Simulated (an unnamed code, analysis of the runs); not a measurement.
# Scatterers in a linear Pd chain, part 4 of 4

Aim: how strongly do single defects scatter electrons in this chain?

unnamed code; DFT LDA, plane waves, PAW; relaxation of a chain's period (the session's first sound run).

So far, transmission at the energy nearest the Fermi level, one spin: step 5 (the open system, 13 atoms, defect S set into the chain) 2.42; step 7 (transmission between the leads, 12 atoms, defect one atom moved sideways, not …) 3.93.

## 8. Landauer integrals, 12 atoms

This step: Landauer integrals over the computed T(E), interpolated linearly between its energies (analysis of the runs above).

This step gave:

```yaml
conductance_at_300_k_interpolated_from_t_e: 3.932 G₀
thermopower_at_300_k: 0.2120 μV/K
lorenz_number_over_l0: 0.9963
```

T(E) held rigid; rough near sharp steps of T(E). Table of conductance at 300 K by shift of the leads' level:

| shift of the leads' level (eV) | conductance at 300 K (G₀) |
| --- | --- |
| -1.65 | 3.18 |
| -1.55 | 3.77 |
| -1.40 | 4.61 |
| -1.30 | 4.89 |
| -1.20 | 4.96 |
| -1.10 | 4.94 |
| -0.95 | 4.92 |
| -0.85 | 5.21 |
| -0.75 | 3.80 |
| -0.65 | 3.61 |
| -0.50 | 3.86 |
| -0.40 | 3.90 |
| -0.30 | 3.92 |
| -0.15 | 3.93 |
| -0.05 | 3.93 |
| 0.05 | 3.92 |
| 0.15 | 3.82 |
| 0.30 | 1.46 |
| 0.40 | 1.01 |
| 0.50 | 0.999 |
| 0.65 | 0.999 |
| 0.75 | 0.999 |
| 0.85 | 0.999 |
| 0.95 | 0.998 |
| 1.10 | 0.998 |
| 1.20 | 0.998 |
| 1.30 | 0.998 |
| 1.40 | 0.998 |
| 1.55 | 0.998 |
| 1.65 | 0.998 |

T(E) held rigid; rough near sharp steps of T(E). The thermopower at 300 K by shift of the leads' level:

| shift of the leads' level (eV) | thermopower at 300 K (μV/K) |
| --- | --- |
| -1.65 | -8.83 |
| -1.55 | -13.6 |
| -1.45 | -8.11 |
| -1.40 | -6.14 |
| -1.30 | -2.45 |
| -1.20 | -0.183 |
| -1.10 | 0.500 |
| -1.05 | 0.547 |
| -0.95 | -2.41 |
| -0.85 | 4.02 |
| -0.75 | 27.1 |
| -0.65 | -5.65 |
| -0.60 | -3.76 |
| -0.50 | -1.19 |
| -0.40 | -0.521 |
| -0.30 | -0.294 |
| -0.20 | -0.167 |
| -0.15 | -0.110 |
| -0.05 | 0.0413 |
| 0.05 | 0.655 |
| 0.15 | 7.45 |
| 0.20 | 25.1 |
| 0.30 | 71.0 |
| 0.40 | 6.56 |
| 0.50 | 0.208 |
| 0.60 | 0.00451 |
| 0.65 | 0.00496 |
| 0.75 | 0.00544 |
| 0.85 | 0.00546 |
| 0.95 | 0.00530 |
| 1.05 | 0.00507 |
| 1.10 | 0.00501 |
| 1.20 | 0.00481 |
| 1.30 | 0.00475 |
| 1.40 | 0.00476 |
| 1.45 | 0.00484 |
| 1.55 | 0.00509 |
| 1.65 | 0.00544 |

The two levels move by half the bias each and T(E) is held rigid. Current from the zero-bias T(E) against bias:

| bias (V) | current from the zero-bias T(E) (μA) |
| --- | --- |
| 0.000 | 0 |
| 0.100 | 30.5 |
| 0.200 | 60.9 |
| 0.300 | 91.1 |
| 0.400 | 121 |
| 0.500 | 148 |
| 0.600 | 171 |
| 0.700 | 190 |
| 0.800 | 210 |
| 0.900 | 229 |
| 1.000 | 247 |
| 1.100 | 266 |
| 1.200 | 285 |
| 1.300 | 303 |
| 1.400 | 320 |
| 1.500 | 338 |
| 1.600 | 358 |
| 1.700 | 382 |
| 1.800 | 406 |
| 1.900 | 429 |
| 2.000 | 452 |

The thermopower is 0.212 μV/K. The Lorenz ratio is 1.00, where the Wiedemann-Franz law gives 1. Moving the level by up to 0.1 eV either way gives -0.047 to 2.1 μV/K.

## 9. The same system on other settings: output.transmission.temperature = 600.0

This step: DFT LDA, plane waves, PAW; transmission of a junction in a chain; changed: output.transmission.temperature = 600.0 (unnamed code).

System of this step: linear Pd chain, S set into the chain. The cell holds 13 atoms: 12 Pd and 1 S. Cell: a = 7.500 Å, b = 7.500 Å, c = 29.929 Å, α = 90.0°, β = 90.0°, γ = 90.0°. Regions: held atoms, 7 atoms (7 Pd); free atoms, 6 atoms (5 Pd and 1 S). Vacuum lies along a and b. The structure's axis is c.

The atoms of the transmission run (S set into the chain) are kept and the input is varied, to see whether the result depends on it. The ELF is not written this time.

input.yaml reads:

```yaml
crystal:
  lattice:
    - [7.5, 0.0, 0.0]
    - [0.0, 7.5, 0.0]
    - [0.0, 0.0, 29.9289382701]
  atoms:
    - { symbol: Pd, position: [0.5, 0.5, 0.0] }
    - { symbol: Pd, position: [0.5, 0.5, 0.077623698] }
    - { symbol: Pd, position: [0.5, 0.5, 0.155247395] }
    - { symbol: Pd, position: [0.5, 0.5, 0.232871093] }
    - { symbol: Pd, position: [0.5, 0.5, 0.3118956574] }
    - { symbol: Pd, position: [0.5, 0.5, 0.3910494315] }
    - { symbol: Pd, position: [0.5, 0.5, 0.470128881] }
    - { symbol: Pd, position: [0.5, 0.5, 0.6088534665] }
    - { symbol: Pd, position: [0.5, 0.5, 0.6879798608] }
    - { symbol: Pd, position: [0.5, 0.5, 0.767128907] }
    - { symbol: Pd, position: [0.5, 0.5, 0.844752605] }
    - { symbol: Pd, position: [0.5, 0.5, 0.922376302] }
    - { symbol: S, position: [0.5, 0.5, 0.5394879474] }
kpoints:
  mp_grid: { grid: [1, 1, 5] }
scf:
  occupations: { method: fermi_dirac, width: 0.05 }
hamiltonian:
  xc: lda
output:
  transmission:
    e_range: [-2, 2]
    de: 0.035
    kmesh: [1, 1]
    reduced_basis: true
    leads: [[11, 0]]
    temperature: 600.0
  dos: { projected: true, e_range: [-4, 3] }
  write_potential: true
  write_density: true
  volumetric_format: npy
```

Command:

```console
dft run input.yaml --threads 4 --pin off --max-ram 8192MiB --backend cpu --events-out ev --progress --plain --runs-dir out
```

Numbers of over 12 decimals in the logs are rounded to 6 here.

Output:

```text
[...]
Crystal: 13 atoms, lattice volume = 1683.503 Å³
Basis set: ecut = 420 eV, 32909 PW (Γ)
Bands: 134, of which v1, the nominal top of the filled ones, is band 111 counted from 1 (110 counted from 0)
Symmetry: 8 space group operations
[...]
k-points: 3 of 5 (time reversal used)
[...]
SCF iter   1: F=—  HF=-82967.748186 eV  |F-HF|=—  |Δ(HF+E_count)|=         —  Δρ=1.97e-2  dr2=2.91e1  ethr=1.77e-3  ⟨swp⟩=7.0  Hψ=1846  notcnv=0  defer=7
[...]
SCF iter  14: F=-82966.749804 eV  HF=-82966.749804 eV  |F-HF|=3.64e-8  |Δ(HF+E_count)|=   3.70e-9  Δρ=1.38e-6  dr2=4.40e-8  ethr=4.50e-11  ⟨swp⟩=12.0  Hψ=1086  notcnv=0
SCF 1 converged in 14 iterations: F = -82966.749804 eV  dr2 = 4.40e-8
[...]
transmission: 37 of 222 steps passed
transmission: 74 of 222 steps passed
[...]
transmission: 222 of 222 steps passed
SCF converged after 14 iterations
Free energy (F): -82966.749804 eV
[...]
Internal energy: -82966.524519 eV  (E = F + TS)
E sigma→0 (E₀):  -82966.637162 eV
Entropy (-TS):   -0.225285 eV (-17.330 meV/atom)
Fermi energy:    -2.985466 eV
[...]
--- Band table (eV) ---
  k-point 0: bands = [... 107 lower, -3.3833, -3.3650, -3.0221, -3.0113, -2.9181, -2.8227, -2.8227, -2.7899, ... 19 higher]
  k-point 1: bands = [... 107 lower, -3.2807, -3.2807, -3.0966, -3.0164, -2.8710, -2.8710, -2.8350, -2.7888, ... 19 higher]
  k-point 2: bands = [... 107 lower, -3.2122, -3.1427, -3.1427, -3.0097, -2.9701, -2.9701, -2.7970, -2.7204, ... 19 higher]
--- Transmission ---
  basis      : 497 plane waves across, 37 finite elements along
  points     : 1, standing for a mesh of 1 x 1
[...]
filled         : 18.9 meV over the level at which it is neutral
    channels       : 4.000000e0 a spin
[...]
junction   : crystal 0 to crystal 0, 0.46 to 28.07 Å
    transmission   : 2.418851e0 a spin
[...]
conductance    : 3.2292e14 S/m² at 600 K (3.2292e14 on every other energy)
[...]
resistance     : 1.2705e-3 Ω µm² beyond half of each lead's own
```

Run time: 60 s. Hardware: 4 threads of Intel Xeon at 2.80GHz (Skylake/Cascade Lake), shared host; peak memory 3 GiB; 3.6 min of CPU time.

This step gave:

* energy at zero smearing: -82966.6372 eV
* transmission at the energy nearest the Fermi level, one spin: 2.419
* step of the lead's Hamiltonian: 5.9 meV
* conductance of the junction: 2.344 G₀

Transmission, one spin against energy, zero at the Fermi level:

| energy (eV) | transmission, one spin |
| --- | --- |
| -2.000 | 2.62 |
| -1.895 | 2.60 |
| -1.790 | 2.57 |
| -1.685 | 2.54 |
| -1.615 | 2.51 |
| -1.580 | 3.89 |
| -1.510 | 2.46 |
| -1.405 | 2.39 |
| -1.300 | 2.33 |
| -1.195 | 2.27 |
| -1.090 | 2.20 |
| -0.985 | 2.17 |
| -0.915 | 2.20 |
| -0.810 | 2.28 |
| -0.705 | 2.32 |
| -0.600 | 2.26 |
| -0.495 | 2.30 |
| -0.390 | 2.38 |
| -0.285 | 2.45 |
| -0.215 | 2.48 |
| -0.145 | 2.49 |
| -0.110 | 2.48 |
| -0.005 | 2.42 |
| 0.100 | 2.22 |
| 0.205 | 1.55 |
| 0.310 | 0.602 |
| 0.415 | 0.501 |
| 0.485 | 0.457 |
| 0.590 | 0.411 |
| 0.695 | 0.378 |
| 0.800 | 0.355 |
| 0.905 | 0.337 |
| 1.010 | 0.324 |
| 1.115 | 0.315 |
| 1.185 | 0.310 |
| 1.290 | 0.304 |
| 1.395 | 0.300 |
| 1.500 | 0.297 |
| 1.605 | 0.295 |
| 1.710 | 0.294 |
| 1.815 | 0.293 |
| 1.885 | 0.293 |

Table of open channels of the lead, one spin by energy, zero at the Fermi level:

| energy (eV) | open channels of the lead, one spin |
| --- | --- |
| -2.00 | 3 |
| -1.90 | 3 |
| -1.79 | 3 |
| -1.69 | 3 |
| -1.58 | 5 |
| -1.48 | 5 |
| -1.37 | 5 |
| -1.23 | 5 |
| -1.12 | 5 |
| -1.02 | 5 |
| -0.92 | 6 |
| -0.81 | 6 |
| -0.70 | 4 |
| -0.60 | 4 |
| -0.49 | 4 |
| -0.39 | 4 |
| -0.28 | 4 |
| -0.18 | 4 |
| -0.07 | 4 |
| -0.01 | 4 |
| 0.07 | 4 |
| 0.17 | 4 |
| 0.28 | 1 |
| 0.38 | 1 |
| 0.48 | 1 |
| 0.59 | 1 |
| 0.69 | 1 |
| 0.80 | 1 |
| 0.91 | 1 |
| 1.01 | 1 |
| 1.11 | 1 |
| 1.22 | 1 |
| 1.36 | 1 |
| 1.47 | 1 |
| 1.57 | 1 |
| 1.68 | 1 |
| 1.78 | 1 |
| 1.89 | 1 |
| 1.99 | 1 |

It took 60 s against 54 s for the run it varies, and the conductance is 2.34 G₀ against 2.40 G₀.

Side by side:

| quantity | this run | the run it varies | difference |
| --- | --- | --- | --- |
| conductance of the junction (G₀) | 2.3444 | 2.3995 | -0.0551 |

## 10. What came out

```json
{
  "conductance of the perfect wire": "4.00 G₀",
  "conductance, S set into the chain": "2.40 G₀",
  "thermopower, S set into the chain": "4.10 μV/K",
  "conductance, one atom moved sideways, not relaxed": "3.93 G₀",
  "thermopower, one atom moved sideways, not relaxed": "0.212 μV/K"
}
```

In words: The lowest conductance comes with S set into the chain (2.40 G₀) and the highest with one atom moved sideways, not relaxed (3.93 G₀). With S set into the chain, 60 % of the conductance of that run's own lead (4.00 G₀) is left. With one atom moved sideways, not relaxed, 98 % of the conductance of that run's own lead (4.00 G₀) is left, so it scatters little at the Fermi level. Transport is coherent and elastic here: the atoms are frozen, so scattering by vibrations plays no part. The free region is short: held atoms still bear up to 0.4 eV/Å after a relaxation, and in that cell it isn't centred on the defect. A junction with open d shells ran without spin, and none was tried there; atoms at the junction may want a moment. The lead's cell of one atom keeps the chain straight and evenly spaced; a zigzag or dimerised form may lie lower.

[Logs are printed without paths, hosts, clocks, repeated set-up lines and the standing remarks that a program may print on its own settings, such as how far it seeks lower states.]

[Hosts, paths, dates, database ids (printed as entryN), source tags and the programs' standing remarks are cut or masked in the printed files.]
